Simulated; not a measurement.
# Changed inputs in constrained RPA: CuTe2 (1T sheet)

Aim: hold the target of a cRPA run on CuTe2 (1T sheet) and move one thing at a time.

Method: constrained RPA on PBE, plane waves, PAW.

Most raw output is cut from this account.

### 1. Starting point

The cell holds 3 atoms: 1 Cu and 2 Te. Its edges and angles: a = 3.614 Å, b = 3.614 Å, c = 30.324 Å, α = 90.0°, β = 90.0°, γ = 120.0°. Vacuum lies along c.

The structure was relaxed with PBE. The structure was generated from a model, not taken from a measurement. The runs that relaxed it are not among those shown. The program's search for lower electronic states was switched off, so nothing shows that the state found is the lowest. Spin-orbit coupling is left out unless a step names it. The default PAW set here is soft_2. Its files were made with PBE. The Coulomb interaction is cut off across the vacuum.

### 2. Base: Cu d + anion p, bands v10 to c1, 6×6×1 mesh, medium accuracy

Constrained RPA screens the interaction with every transition except those inside the target bands, which a later many-body model would treat itself.

File input.yaml:

```yaml
crystal:
  lattice:
    - [0.0, 2.55536536, 2.55536536]
    - [2.55536536, -2.55536536, 0.0]
    - [17.50741215, 17.50741215, -17.50741215]
  atoms:
    - { symbol: Cu, position: [0.0, 0.0, 0.3176038264] }
    - { symbol: Te, position: [0.3333333333, 0.6666666667, 0.3723709667] }
    - { symbol: Te, position: [0.6666666667, 0.3333333333, 0.2628366861] }
  periodic: [true, true, false]
kpoints:
  mp_grid: { grid: [6, 6, 1] }
hamiltonian:
  xc: pbe
scf:
  occupations: { method: gaussian, width: 0.08 }
  n_extra_bands: 19
  max_iter: 150
  lower_state_search: "off"
output:
  crpa:
    kmesh: [6, 6, 1]
    target_bands: [v10, c1]
    projections: [{ species: Cu, l: d, shell: 3 }, { species: Te, l: p, shell: 5 }]
  local_orbitals:
    kmesh: [12, 12, 1]
    orbitals: [{ species: Cu, l: d, shell: 3 }, { species: Te, l: p, shell: 5 }]
    window: { bands: [v10, c1] }
    seedname: lo
```

Started as:

```console
$ dft run input.yaml --threads 4 --pin off --max-ram 14745MiB --backend cpu --events-out ev --progress --plain --runs-dir out
```

Wall time 18 min (4 threads of Arm Neoverse V1, shared host); peak memory 2.4 GiB.

This step gave:

```yaml
u: 8.561 eV
u_prime_inter_orbital: 7.022 eV
j: 0.7693 eV
bare_v: 27.00 eV
bare_j: 0.9306 eV
stated_bound_on_u: 0.03471 eV
u_over_bare_v: 0.3171
electrons_in_the_window: 19
head_of_the_constrained_inverse_dielectric_matrix: 0.7074
least_eigenvalue_of_the_projection_s_overlap: 0.5789
target_functions: 11
bands_in_the_sums: 54
r_m_s_miss_of_the_model_bands: 6.77e-4 eV
width_of_the_target_bands: 7.736 eV
weight_of_the_projected_orbitals_in_the_window: 0.9480
```

On the Cu d shell, screening brings the on-site interaction from 27.0 eV down to U = 8.56 eV.

### 3. Changed: 3×3×1 mesh

input.yaml, the sections that differ from step 2:

```yaml
output:
  crpa:
    kmesh: [3, 3, 1]
    target_bands: [v10, c1]
    projections: [{ species: Cu, l: d, shell: 3 }, { species: Te, l: p, shell: 5 }]
# crystal, kpoints, hamiltonian, scf: as in step 2
```

The job ended after 2.9 min (4 threads; peak memory 2.3 GiB; 11 min of CPU time).

Numbers from this step:

| Quantity | Value |
| --- | --- |
| U | 8.136 eV |
| U prime (inter-orbital) | 6.596 eV |
| J | 0.7689 eV |
| bare V | 27.01 eV |
| bare J | 0.9305 eV |
| stated bound on U | 0.01450 eV |
| U over bare V | 0.3012 |
| electrons in the window | 19.00 |
| head of the constrained inverse dielectric matrix | 0.5913 |
| least eigenvalue of the projection's overlap | 0.6190 |
| target functions | 11 |
| bands in the sums | 54 |
| width of the target bands | 7.736 eV |
| weight of the projected orbitals in the window | 0.9480 |

On the Cu d shell, screening brings the on-site interaction from 27.0 eV down to U = 8.14 eV.

### 4. Changed: sums over states

input.yaml: that of step 3 with these lines changed.

```diff
@@ -21,4 +21,7 @@
   crpa:
-    kmesh: [3, 3, 1]
+    kmesh: [6, 6, 1]
     target_bands: [v10, c1]
     projections: [{ species: Cu, l: d, shell: 3 }, { species: Te, l: p, shell: 5 }]
+    accuracy: sum_over_states
+    n_empty_bands: 26
+    ecut_chi: 136
```

Elapsed: 68 s, on 4 threads; peak memory 1.1 GiB.

This variant gives U = 10.45 eV against 8.56 eV. It is a finite sum over empty states with no bound on its error and stays out of the table below.

### 5. Changed: accuracy low

input.yaml: that of step 4 with these lines changed.

```diff
@@ -24,4 +24,2 @@
     projections: [{ species: Cu, l: d, shell: 3 }, { species: Te, l: p, shell: 5 }]
-    accuracy: sum_over_states
-    n_empty_bands: 26
-    ecut_chi: 136
+    accuracy: low
```

Elapsed: 16 min, on 4 threads; peak memory 2.3 GiB.

This step gave:

| Quantity | Value |
| --- | --- |
| U | 8.561 eV |
| U prime (inter-orbital) | 7.021 eV |
| J | 0.7692 eV |
| bare V | 27.00 eV |
| bare J | 0.9306 eV |
| stated bound on U | 0.1664 eV |
| U over bare V | 0.3171 |
| electrons in the window | 19 |
| head of the constrained inverse dielectric matrix | 0.7073 |
| least eigenvalue of the projection's overlap | 0.5789 |
| target functions | 11 |
| bands in the sums | 54 |
| width of the target bands | 7.736 eV |
| weight of the projected orbitals in the window | 0.9480 |

On the Cu d shell, screening brings the on-site interaction from 27.0 eV down to U = 8.56 eV.

### 6. Changed: a wide Fermi-Dirac smearing

input.yaml: that of step 5 with these lines changed.

```diff
@@ -15,3 +15,3 @@
 scf:
-  occupations: { method: gaussian, width: 0.08 }
+  occupations: { method: fermi_dirac, width: 1.0 }
   n_extra_bands: 19
@@ -24,2 +24 @@
     projections: [{ species: Cu, l: d, shell: 3 }, { species: Te, l: p, shell: 5 }]
-    accuracy: low
```

Run time: 3.6 s. Hardware: 4 threads; peak memory 0.69 GiB.

Residual by cycle:

cycle, log10 residual and a bar from the least value:
```
        1       -0.3 ##############################
        2       -2.2 ######################
        3       -1.9 #######################
        4       -2.5 #####################
        5       -3.7 ################
        6       -5.2 #########
        7       -7.0 ##
        8       -7.3
```

The run ended with an error.

After 8 cycles the residual stands at 4.6e-8.

The program's message: “Error: refused after 8 iterations: slab_electrons_in_vacuum = 1.72e-4 (threshold 1.00e-6); electrons that its smearing lays highest leave the slab for the vacuum on both its sides, from a quarter of t …”

The fault put into this input: a wide Fermi-Dirac smearing.

### 7. Changed: strain -1.5%

The cell differs from the one that the last finished run ended in (a 3.614 → 3.560 Å, b 3.614 → 3.560 Å).

input.yaml: that of step 6 with these lines changed.

```diff
@@ -2,4 +2,4 @@
   lattice:
-    - [0.0, 2.55536536, 2.55536536]
-    - [2.55536536, -2.55536536, 0.0]
+    - [0.0, 2.5170348796, 2.5170348796]
+    - [2.5170348796, -2.5170348796, 0.0]
     - [17.50741215, 17.50741215, -17.50741215]
@@ -15,3 +15,3 @@
 scf:
-  occupations: { method: fermi_dirac, width: 1.0 }
+  occupations: { method: gaussian, width: 0.08 }
   n_extra_bands: 19
@@ -24 +24,6 @@
     projections: [{ species: Cu, l: d, shell: 3 }, { species: Te, l: p, shell: 5 }]
+  local_orbitals:
+    kmesh: [12, 12, 1]
+    orbitals: [{ species: Cu, l: d, shell: 3 }, { species: Te, l: p, shell: 5 }]
+    window: { bands: [v10, c1] }
+    seedname: lo
```

Elapsed: 17 min, on 4 threads; peak memory 2.4 GiB.

This step gave:

```
U                                                 : 8.493 eV
U prime (inter-orbital)                           : 6.957 eV
J                                                 : 0.7672 eV
bare V                                            : 26.95 eV
bare J                                            : 0.9287 eV
stated bound on U                                 : 0.03395 eV
U over bare V                                     : 0.3151
electrons in the window                           : 19.00
head of the constrained inverse dielectric matrix : 0.7027
least eigenvalue of the projection's overlap      : 0.5745
target functions                                  : 11
bands in the sums                                 : 54
r.m.s. miss of the model bands                    : 8.05e-4 eV
width of the target bands                         : 8.136 eV
weight of the projected orbitals in the window    : 0.9466
```

On the Cu d shell, screening brings the on-site interaction from 27.0 eV down to U = 8.49 eV.

### 8. Side by side

Times are wall times on 4 threads of Arm Neoverse V1, shared host, good to a factor of about two.

| run | bare V (eV) | U (eV) | J (eV) | bound on U (eV) | width (eV) | time |
| --- | --- | --- | --- | --- | --- | --- |
| target window | 27.00 | 8.561 | 0.769 | 0.0347 | 7.74 | 18 min |
| 3×3×1 mesh | 27.01 | 8.136 | 0.769 | 0.0145 | 7.74 | 2.9 min |
| accuracy low | 27.00 | 8.561 | 0.769 | 0.1664 | 7.74 | 16 min |
| strain -1.5% | 26.95 | 8.493 | 0.767 | 0.0339 | 8.14 | 17 min |

### 9. Summary of results

| Property | Result |
| --- | --- |
| target window | U 8.56 eV, J 0.77 eV |
| 3×3×1 mesh | U 8.14 eV, J 0.77 eV |
| accuracy low | U 8.56 eV, J 0.77 eV |
| strain -1.5% | U 8.49 eV, J 0.77 eV |

What this shows: 3×3×1 mesh moves U by −0.43 eV at 0.16 times the time. Accuracy low moves U by −0.001 eV (within the solver's bounds, for the mean over orbitals). Strain -1.5% moves U by −0.07 eV (within the solver's bounds, for the mean over orbitals). The printed bound covers the solver alone, not the mesh, and no denser mesh than the base was run. The parent state is non-magnetic and the interaction static (zero frequency); U depends on the window and the orbitals, so it belongs to this model alone. A window that holds the anion p bands defines a model with explicit ligands; its U belongs to that model and is not the U of DFT+U.

[Paths, hosts, dates, memory and timing lines, banners, echoed tables and standing remarks are left out of the program output.]

[Logs are printed without paths, hosts, clocks, repeated set-up lines and the standing remarks that a program may print on its own settings, such as how far it seeks lower states.]

[Runs of the session that timed out or met a known fault of the program may be left out.]

[Hosts, paths, dates, database ids (printed as entryN), source tags and the programs' standing remarks are cut or masked in the printed files.]
